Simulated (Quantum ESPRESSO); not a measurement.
# ZnO (2H polytype, cell built by hand): band edges, effective masses and transport, part 4 of 5

How do electrons and holes move in ZnO (2H polytype, cell built by hand)? Find the band edges, their curvature and the transport coefficients against doping.

Quantum ESPRESSO 7.5; DFT PBEsol, scalar-relativistic, plane waves, GBRV ultrasoft pseudopotentials.

So far, gap on the ground-state mesh (eV): step 2 (a first look on a coarse mesh) 0.664; step 3 (relaxation) 0.723. The relaxed cell has a = 3.231, c = 5.213 Å (conventional setting).

## (5) Bands over the whole zone

Transport needs the bands over the whole zone. They are solved at fixed density on 18×18×8 points, with empty bands.

Contents of nscf.in:

```
&CONTROL
  verbosity = 'high'
  calculation = 'nscf'
  prefix      = 'x'
  outdir      = './tmp'
  pseudo_dir  = './pseudo'
/
&SYSTEM
  nbnd = 36
  ibrav       = 0
  nat         = 4
  ntyp        = 2
  ecutwfc     = 45.0
  ecutrho     = 270.0
  occupations = 'fixed'
/
&ELECTRONS
  diago_full_acc = .true.
  diago_thr_init = 1.0d-9
  conv_thr         = 1.0d-12
  mixing_beta      = 0.7
  electron_maxstep = 100
/
ATOMIC_SPECIES
 Zn     65.3800  Zn.upf
 O      15.9990  O.upf
CELL_PARAMETERS angstrom
     3.230972114    0.000000000    0.000000000
    -1.615486057    2.798103930    0.000000000
     0.000000000    0.000000000    5.213460943
ATOMIC_POSITIONS crystal
 Zn     0.333333333   0.666666667  -0.002027197
 Zn     0.666666667   0.333333333   0.497972803
 O      0.333333333   0.666666667   0.377027197
 O      0.666666667   0.333333333   0.877027197
K_POINTS automatic
 18 18 8 0 0 0
```

Started as:

```bash
$ OMP_NUM_THREADS=1 mpirun -n 4 pw.x -nk 4 -in nscf.in > nscf.out
```

Log:

```text
[banner, memory and clock lines left out]
Program PWSCF v.7.5

     Atomic positions and unit cell read from directory:
     ./tmp/x.save/

     Message from routine setup:
     using ibrav=0 with symmetry is DISCOURAGED, use correct ibrav instead

     G-vector sticks info

     bravais-lattice index     =            0
     lattice parameter (alat)  =       6.1057  a.u.
     unit-cell volume          =     318.0679 (a.u.)^3
     number of atoms/cell      =            4
     number of atomic types    =            2
     number of electrons       =        52.00
     number of Kohn-Sham states=           36
     kinetic-energy cutoff     =      45.0000  Ry
     charge density cutoff     =     270.0000  Ry
     Exchange-correlation= SLA  PW   PSX  PSC
                           (   1   4  10   8   0   0   0)

     celldm(1)=   6.105652  celldm(2)=   0.000000  celldm(3)=   0.000000
     celldm(4)=   0.000000  celldm(5)=   0.000000  celldm(6)=   0.000000

     crystal axes: (cart. coord. in units of alat)
               a(1) = (   1.000000   0.000000   0.000000 )
               a(2) = (  -0.500000   0.866025   0.000000 )
               a(3) = (   0.000000   0.000000   1.613589 )

     reciprocal axes: (cart. coord. in units 2 pi/alat)
               b(1) = (  1.000000  0.577350 -0.000000 )
               b(2) = (  0.000000  1.154701  0.000000 )
               b(3) = (  0.000000 -0.000000  0.619737 )

     PseudoPot. # 1 for Zn read from file:
     ./pseudo/Zn.upf
     Pseudo is Ultrasoft, Zval = 20.0
     Using radial grid of  943 points,  6 beta functions with:
                l(1) =   0
                l(2) =   0
                l(3) =   1
                l(4) =   1
                l(5) =   2
                l(6) =   2
     Q(r) pseudized with  8 coefficients,  rinner =    1.100   1.100   1.100
                                                       1.100   1.100

     PseudoPot. # 2 for O  read from file:
     ./pseudo/O.upf
     Pseudo is Ultrasoft + core correction, Zval =  6.0
     Using radial grid of  737 points,  5 beta functions with:
                l(1) =   0
                l(2) =   0
                l(3) =   1
                l(4) =   1
                l(5) =   2
     Q(r) pseudized with  8 coefficients,  rinner =    0.900   0.900   0.900
                                                       0.900   0.900

     atomic species   valence    mass     pseudopotential
     Zn               20.00    65.38000     Zn( 1.00)
     O                 6.00    15.99900     O ( 1.00)

     12 Sym. Ops. (no inversion) found ( 6 have fractional translation)

   Cartesian axes

     site n.     atom                  positions (alat units)
         1        Zn     tau(   1) = (  -0.0000000   0.5773503  -0.0032711  )
         2        Zn     tau(   2) = (   0.5000000   0.2886751   0.8035234  )
         3        O      tau(   3) = (  -0.0000000   0.5773503   0.6083669  )
         4        O      tau(   4) = (   0.5000000   0.2886751   1.4151614  )

   Crystallographic axes

     site n.     atom                  positions (cryst. coord.)
         1        Zn     tau(   1) = (  0.3333333  0.6666667 -0.0020272  )
         2        Zn     tau(   2) = (  0.6666667  0.3333333  0.4979728  )
         3        O      tau(   3) = (  0.3333333  0.6666667  0.3770272  )
         4        O      tau(   4) = (  0.6666667  0.3333333  0.8770272  )

     number of k points=   185
                       cart. coord. in units 2pi/alat
        k(    1) = (   0.0000000   0.0000000   0.0000000), wk =   0.0007716
        k(    2) = (   0.0000000   0.0000000   0.0774671), wk =   0.0015432
        k(    3) = (   0.0000000   0.0000000   0.1549341), wk =   0.0015432
        k(    4) = (   0.0000000   0.0000000   0.2324012), wk =   0.0015432
        k(    5) = (   0.0000000   0.0000000  -0.3098683), wk =   0.0007716
        k(    6) = (   0.0000000   0.0641500   0.0000000), wk =   0.0046296
        [...]

                       cryst. coord.
        k(    1) = (   0.0000000   0.0000000   0.0000000), wk =   0.0007716
        k(    2) = (   0.0000000   0.0000000   0.1250000), wk =   0.0015432
        k(    3) = (   0.0000000   0.0000000   0.2500000), wk =   0.0015432
        k(    4) = (   0.0000000   0.0000000   0.3750000), wk =   0.0015432
        k(    5) = (   0.0000000   0.0000000  -0.5000000), wk =   0.0007716
        k(    6) = (   0.0000000   0.0555556   0.0000000), wk =   0.0046296
        [...]

     Dense  grid:    23751 G-vectors     FFT dimensions: (  32,  32,  54)

     Smooth grid:    12961 G-vectors     FFT dimensions: (  27,  27,  48)

     Dynamical RAM for                 wfc:       0.89 MB

     Dynamical RAM for     wfc (w. buffer):       0.89 MB

     Dynamical RAM for           str. fact:       0.72 MB

     Dynamical RAM for           local pot:       0.00 MB

     Dynamical RAM for          nlocal pot:       1.53 MB

     Dynamical RAM for                qrad:       2.64 MB

     Dynamical RAM for          rho,v,vnew:       2.35 MB

     Dynamical RAM for           G-vectors:       1.46 MB

     Dynamical RAM for          h,s,v(r/c):       0.24 MB

     Dynamical RAM for          <psi|beta>:       0.03 MB

     Dynamical RAM for                 psi:       1.78 MB

     Dynamical RAM for                hpsi:       1.78 MB

     Dynamical RAM for                spsi:       1.78 MB

     Dynamical RAM for      wfcinit/wfcrot:       1.81 MB

     Dynamical RAM for           addusdens:      17.30 MB

     Check: negative core charge=   -0.000003

     The potential is recalculated from file :
     ./tmp/x.save/charge-density

     Starting wfcs are   34 randomized atomic wfcs +    2 random wfcs

     Band Structure Calculation
     Davidson diagonalization with overlap

     Computing kpt #:     1  of    47 on this pool

     Computing kpt #:     2  of    47 on this pool

     Computing kpt #:     3  of    47 on this pool

     Computing kpt #:     4  of    47 on this pool

     Computing kpt #:     5  of    47 on this pool

     Computing kpt #:     6  of    47 on this pool

     Computing kpt #:     7  of    47 on this pool

     Computing kpt #:     8  of    47 on this pool

     Computing kpt #:     9  of    47 on this pool

     Computing kpt #:    10  of    47 on this pool

     Computing kpt #:    11  of    47 on this pool

     Computing kpt #:    12  of    47 on this pool

     Computing kpt #:    13  of    47 on this pool

     Computing kpt #:    14  of    47 on this pool

     Computing kpt #:    15  of    47 on this pool

     Computing kpt #:    16  of    47 on this pool

[...]
Computing kpt #:    40  of    47 on this pool

     Computing kpt #:    41  of    47 on this pool

     Computing kpt #:    42  of    47 on this pool

     Computing kpt #:    43  of    47 on this pool

     Computing kpt #:    44  of    47 on this pool

     Computing kpt #:    45  of    47 on this pool

     Computing kpt #:    46  of    47 on this pool

     Computing kpt #:    47  of    47 on this pool

     ethr =  1.00E-09,  avg # of iterations = 16.0

     End of band structure calculation

          k = 0.0000 0.0000 0.0000 (  1653 PWs)   bands (ev):

  -114.2864-114.2861 -68.6466 -68.6438 -68.6415 -68.6415 -68.6412 -68.6412
    -9.2520  -8.4855   3.0396   3.0421   3.0421   3.0875   3.2381   3.2381
     4.2610   4.2610   4.4784   4.4784   4.7568   8.0143   8.0143   8.7331
     8.8277   8.8277   9.5505  14.0120  16.9426  21.6961  21.6961  22.7437
    22.9742  22.9742  25.2363  26.9435

          k = 0.0000 0.0000 0.0775 (  1641 PWs)   bands (ev):

  -114.2864-114.2861 -68.6464 -68.6438 -68.6414 -68.6414 -68.6412 -68.6412
    -9.2245  -8.5165   2.9761   3.0460   3.0460   3.0560   3.2266   3.2266
     4.2724   4.2724   4.4738   4.4738   4.9340   8.0458   8.0458   8.3533
     8.7974   8.7974   9.9808  13.8740  17.0641  21.6963  21.6963  22.1708
    22.8561  22.8561  25.4647  27.1132

          k = 0.0000 0.0000 0.1549 (  1635 PWs)   bands (ev):

  -114.2864-114.2862 -68.6462 -68.6441 -68.6414 -68.6414 -68.6411 -68.6411
    -9.1455  -8.6038   2.8632   2.9743   3.0586   3.0586   3.1959   3.1959
     4.3037   4.3037   4.4586   4.4586   5.3735   7.7655   8.1354   8.1354
     8.7109   8.7109  10.7011  13.4901  17.4192  21.0201  21.7174  21.7174
    22.5714  22.5714  25.8778  27.5863

          k = 0.0000 0.0000 0.2324 (  1647 PWs)   bands (ev):

  -114.2863-114.2862 -68.6455 -68.6444 -68.6415 -68.6415 -68.6413 -68.6413
    -9.0254  -8.7323   2.7969   2.8771   3.0812   3.0812   3.1551   3.1551
     4.3468   4.3468   4.4311   4.4311   5.9396   7.1616   8.2688   8.2688
     8.5804   8.5804  11.4722  12.9219  17.9992  19.8346  21.8010  21.8010
    22.2482  22.2482  26.3649  27.5769

     [... levels at further points cut ...]
          k = 0.3333 0.5774-0.3099 (  1596 PWs)   bands (ev):

  -114.2861-114.2861 -68.6450 -68.6450 -68.6426 -68.6426 -68.6425 -68.6425
    -8.3353  -8.3353   2.9961   2.9961   3.2365   3.2365   3.8189   3.8189
     4.2622   4.2622   4.8071   4.8071   5.0669   5.0669   6.0751   6.0751
     7.5411   7.5411  16.7155  16.7155  16.7752  16.7752  17.6528  17.6528
    24.3449  24.3449  24.8356  24.8356

     highest occupied, lowest unoccupied level (ev):     8.8277    9.5505

     XML data file, pseudopotentials, collected wavefunctions
```

Run time: 28 s. Hardware: 4 MPI ranks of Intel Xeon at 2.70GHz, shared host; peak memory 0.08 GiB.

Numbers from this step:

- gap on the band mesh: 0.7228 eV

## (6) Bands along a path

Eigenvalues along a path through the zone show the dispersion between the points of the mesh.

A path through the symmetry points, for the eye.

bands.in, as its differences from nscf.in of step 5:

```diff
@@ -2,3 +2,3 @@
   verbosity = 'high'
-  calculation = 'nscf'
+  calculation = 'bands'
   prefix      = 'x'
@@ -35,3 +35,12 @@
  O      0.666666667   0.333333333   0.877027197
-K_POINTS automatic
- 18 18 8 0 0 0
+K_POINTS crystal
+ 75
+   0.000000000  0.000000000  0.000000000 1
+   0.062500000  0.000000000  0.000000000 1
+   0.125000000  0.000000000  0.000000000 1
+   0.187500000  0.000000000  0.000000000 1
+   0.250000000  0.000000000  0.000000000 1
+   0.312500000  0.000000000  0.000000000 1
+   0.375000000  0.000000000  0.000000000 1
+   0.437500000  0.000000000  0.000000000 1
+      [... 67 more points cut here ...]
```

Started as:

```bash
$ OMP_NUM_THREADS=1 mpirun -n 4 pw.x -nk 4 -in bands.in > bands.out
```

Log:

```text
[banner, memory and clock lines left out]
Program PWSCF v.7.5

     Atomic positions and unit cell read from directory:
     ./tmp/x.save/

     Message from routine setup:
     using ibrav=0 with symmetry is DISCOURAGED, use correct ibrav instead

     G-vector sticks info

     bravais-lattice index     =            0
     lattice parameter (alat)  =       6.1057  a.u.
     unit-cell volume          =     318.0679 (a.u.)^3
     number of atoms/cell      =            4
     number of atomic types    =            2
     number of electrons       =        52.00
     number of Kohn-Sham states=           36
     kinetic-energy cutoff     =      45.0000  Ry
     charge density cutoff     =     270.0000  Ry
     Exchange-correlation= SLA  PW   PSX  PSC
                           (   1   4  10   8   0   0   0)

     celldm(1)=   6.105652  celldm(2)=   0.000000  celldm(3)=   0.000000
     celldm(4)=   0.000000  celldm(5)=   0.000000  celldm(6)=   0.000000

     crystal axes: (cart. coord. in units of alat)
               a(1) = (   1.000000   0.000000   0.000000 )
               a(2) = (  -0.500000   0.866025   0.000000 )
               a(3) = (   0.000000   0.000000   1.613589 )

     reciprocal axes: (cart. coord. in units 2 pi/alat)
               b(1) = (  1.000000  0.577350 -0.000000 )
               b(2) = (  0.000000  1.154701  0.000000 )
               b(3) = (  0.000000 -0.000000  0.619737 )

     PseudoPot. # 1 for Zn read from file:
     ./pseudo/Zn.upf
     Pseudo is Ultrasoft, Zval = 20.0
     Using radial grid of  943 points,  6 beta functions with:
                l(1) =   0
                l(2) =   0
                l(3) =   1
                l(4) =   1
                l(5) =   2
                l(6) =   2
     Q(r) pseudized with  8 coefficients,  rinner =    1.100   1.100   1.100
                                                       1.100   1.100

     PseudoPot. # 2 for O  read from file:
     ./pseudo/O.upf
     Pseudo is Ultrasoft + core correction, Zval =  6.0
     Using radial grid of  737 points,  5 beta functions with:
                l(1) =   0
                l(2) =   0
                l(3) =   1
                l(4) =   1
                l(5) =   2
     Q(r) pseudized with  8 coefficients,  rinner =    0.900   0.900   0.900
                                                       0.900   0.900

     atomic species   valence    mass     pseudopotential
     Zn               20.00    65.38000     Zn( 1.00)
     O                 6.00    15.99900     O ( 1.00)

     12 Sym. Ops. (no inversion) found ( 6 have fractional translation)

   Cartesian axes

     site n.     atom                  positions (alat units)
         1        Zn     tau(   1) = (  -0.0000000   0.5773503  -0.0032711  )
         2        Zn     tau(   2) = (   0.5000000   0.2886751   0.8035234  )
         3        O      tau(   3) = (  -0.0000000   0.5773503   0.6083669  )
         4        O      tau(   4) = (   0.5000000   0.2886751   1.4151614  )

   Crystallographic axes

     site n.     atom                  positions (cryst. coord.)
         1        Zn     tau(   1) = (  0.3333333  0.6666667 -0.0020272  )
         2        Zn     tau(   2) = (  0.6666667  0.3333333  0.4979728  )
         3        O      tau(   3) = (  0.3333333  0.6666667  0.3770272  )
         4        O      tau(   4) = (  0.6666667  0.3333333  0.8770272  )

     number of k points=    75
                       cart. coord. in units 2pi/alat
        k(    1) = (   0.0000000   0.0000000   0.0000000), wk =   0.0266667
        k(    2) = (   0.0625000   0.0360844   0.0000000), wk =   0.0266667
        k(    3) = (   0.1250000   0.0721688   0.0000000), wk =   0.0266667
        k(    4) = (   0.1875000   0.1082532   0.0000000), wk =   0.0266667
        k(    5) = (   0.2500000   0.1443376   0.0000000), wk =   0.0266667
        k(    6) = (   0.3125000   0.1804220   0.0000000), wk =   0.0266667
        [...]

                       cryst. coord.
        k(    1) = (   0.0000000   0.0000000   0.0000000), wk =   0.0266667
        k(    2) = (   0.0625000  -0.0000000   0.0000000), wk =   0.0266667
        k(    3) = (   0.1250000  -0.0000000   0.0000000), wk =   0.0266667
        k(    4) = (   0.1875000  -0.0000000   0.0000000), wk =   0.0266667
        k(    5) = (   0.2500000  -0.0000000   0.0000000), wk =   0.0266667
        k(    6) = (   0.3125000  -0.0000000   0.0000000), wk =   0.0266667
        [...]

     Dense  grid:    23751 G-vectors     FFT dimensions: (  32,  32,  54)

     Smooth grid:    12961 G-vectors     FFT dimensions: (  27,  27,  48)

     Dynamical RAM for                 wfc:       0.89 MB

     Dynamical RAM for     wfc (w. buffer):       0.89 MB

     Dynamical RAM for           str. fact:       0.72 MB

     Dynamical RAM for           local pot:       0.00 MB

     Dynamical RAM for          nlocal pot:       1.53 MB

     Dynamical RAM for                qrad:       2.64 MB

     Dynamical RAM for          rho,v,vnew:       2.35 MB

     Dynamical RAM for           G-vectors:       1.46 MB

     Dynamical RAM for          h,s,v(r/c):       0.24 MB

     Dynamical RAM for          <psi|beta>:       0.03 MB

     Dynamical RAM for                 psi:       1.78 MB

     Dynamical RAM for                hpsi:       1.78 MB

     Dynamical RAM for                spsi:       1.78 MB

     Dynamical RAM for      wfcinit/wfcrot:       1.81 MB

     Dynamical RAM for           addusdens:      17.30 MB

     Check: negative core charge=   -0.000003

     The potential is recalculated from file :
     ./tmp/x.save/charge-density

     Starting wfcs are   34 randomized atomic wfcs +    2 random wfcs

     Band Structure Calculation
     Davidson diagonalization with overlap

     Computing kpt #:     1  of    19 on this pool

     Computing kpt #:     2  of    19 on this pool

     Computing kpt #:     3  of    19 on this pool

     Computing kpt #:     4  of    19 on this pool

     Computing kpt #:     5  of    19 on this pool

     Computing kpt #:     6  of    19 on this pool

     Computing kpt #:     7  of    19 on this pool

     Computing kpt #:     8  of    19 on this pool

     Computing kpt #:     9  of    19 on this pool

     Computing kpt #:    10  of    19 on this pool

     Computing kpt #:    11  of    19 on this pool

     Computing kpt #:    12  of    19 on this pool

     Computing kpt #:    13  of    19 on this pool

     Computing kpt #:    14  of    19 on this pool

     Computing kpt #:    15  of    19 on this pool

     Computing kpt #:    16  of    19 on this pool

     Computing kpt #:    17  of    19 on this pool

     Computing kpt #:    18  of    19 on this pool

     Computing kpt #:    19  of    19 on this pool

     ethr =  1.00E-09,  avg # of iterations = 17.1

     End of band structure calculation

          k = 0.0000 0.0000 0.0000 (  1653 PWs)   bands (ev):

  -114.2864-114.2861 -68.6466 -68.6438 -68.6415 -68.6415 -68.6412 -68.6412
    -9.2520  -8.4855   3.0396   3.0421   3.0421   3.0875   3.2381   3.2381
     4.2610   4.2610   4.4784   4.4784   4.7568   8.0143   8.0143   8.7331
     8.8277   8.8277   9.5505  14.0120  16.9426  21.6961  21.6961  22.7437
    22.9742  22.9742  25.2363  26.9435

          k = 0.0625 0.0361 0.0000 (  1643 PWs)   bands (ev):

  -114.2864-114.2861 -68.6465 -68.6437 -68.6416 -68.6416 -68.6412 -68.6411
    -9.2289  -8.4750   3.0118   3.0551   3.0738   3.1039   3.2355   3.2562
     4.2513   4.2593   4.4805   4.4944   4.7517   7.8644   7.9596   8.4950
     8.7079   8.7987   9.9315  14.1851  16.9401  21.2098  21.7336  22.6341
    22.8510  23.0348  25.1270  26.5849

          k = 0.1250 0.0722 0.0000 (  1645 PWs)   bands (ev):

  -114.2864-114.2861 -68.6464 -68.6438 -68.6419 -68.6417 -68.6413 -68.6412
    -9.1619  -8.4455   2.9391   3.0914   3.1354   3.1604   3.2486   3.3090
     4.2236   4.2571   4.4860   4.5411   4.7383   7.4500   7.8046   8.0108
     8.6273   8.7144  10.5745  14.6449  16.9305  20.2502  21.8427  21.9001
    22.9665  23.1476  24.4178  26.1567

          k = 0.1875 0.1083 0.0000 (  1645 PWs)   bands (ev):

  -114.2863-114.2861 -68.6464 -68.6439 -68.6422 -68.6418 -68.6417 -68.6412
    -9.0583  -8.4029   2.8472   3.1433   3.1443   3.2295   3.3752   3.3930
     4.1830   4.2622   4.4930   4.6075   4.7299   6.8824   7.5459   7.5731
     8.4912   8.5838  11.2861  15.2555  16.9079  19.2607  21.0943  22.0046
    22.6417  23.1509  24.0189  26.1330

     [... levels at further points cut ...]
          k = 0.3333 0.5774 0.0000 (  1632 PWs)   bands (ev):

  -114.2861-114.2861 -68.6449 -68.6449 -68.6432 -68.6430 -68.6430 -68.6422
    -8.3466  -8.3466   2.9875   3.3928   3.3928   3.7264   4.0350   4.0350
     4.1762   4.3214   4.3364   4.3364   5.0163   5.2649   5.2649   6.8607
     6.8607   7.0506  16.3391  16.5323  16.5323  16.8807  19.5413  19.5413
    21.8000  22.6103  22.6103  30.0112

     XML data file, pseudopotentials, collected wavefunctions
```

Wall time 16 s (4 MPI ranks); peak memory 0.09 GiB.

The electronic bands at the labelled points (eV, zero at the Fermi or highest occupied level of the dense run; v1 is the highest filled band, c1 the lowest empty one):

```tsv
point	v4	v3	v2	v1	c1	c2
Γ	-0.81	-0.10	0.00	0.00	0.72	5.18
halfway	-1.73	-1.53	-0.53	-0.40	3.21	7.02
M	-2.89	-2.32	-1.33	-0.86	5.75	6.75
halfway	-3.24	-2.44	-1.58	-1.23	6.45	7.36
K	-3.56	-1.97	-1.97	-1.78	7.51	7.71
halfway	-2.32	-1.74	-0.67	-0.64	3.78	7.39
Γ	-0.81	-0.10	0.00	0.00	0.72	5.18
halfway	-0.69	-0.69	-0.12	-0.12	1.87	4.66
A	-0.40	-0.40	-0.40	-0.40	3.40	3.40
halfway	-1.36	-1.36	-0.95	-0.95	4.72	4.72
L	-1.54	-1.54	-1.41	-1.41	5.61	5.61
halfway	-2.18	-2.18	-1.32	-1.32	6.39	6.39
H	-2.75	-2.75	-1.29	-1.29	7.89	7.89
halfway	-1.45	-1.45	-1.24	-1.24	5.11	5.11
A	-0.40	-0.40	-0.40	-0.40	3.40	3.40
jump to L	-1.54	-1.54	-1.41	-1.41	5.61	5.61
halfway	-2.30	-2.07	-1.18	-1.05	5.42	6.39
M	-2.89	-2.32	-1.33	-0.86	5.75	6.75
jump to H	-2.75	-2.75	-1.29	-1.29	7.89	7.89
halfway	-3.46	-2.07	-1.62	-1.62	7.66	7.78
K	-3.56	-1.97	-1.97	-1.78	7.51	7.71
```

On this path the gap is direct, 0.72 eV, with the valence top at Γ and the conduction bottom at Γ.

(Part 4 of 5 ends here.)

[Launcher and loader lines and one remark on files are left out of these logs.]

[Logs are printed without paths, hosts, clocks, repeated set-up lines and the standing remarks that a program may print on its own settings, such as how far it seeks lower states.]

[Hosts, paths, dates, database ids (printed as entryN), source tags and the programs' standing remarks are cut or masked in the printed files.]
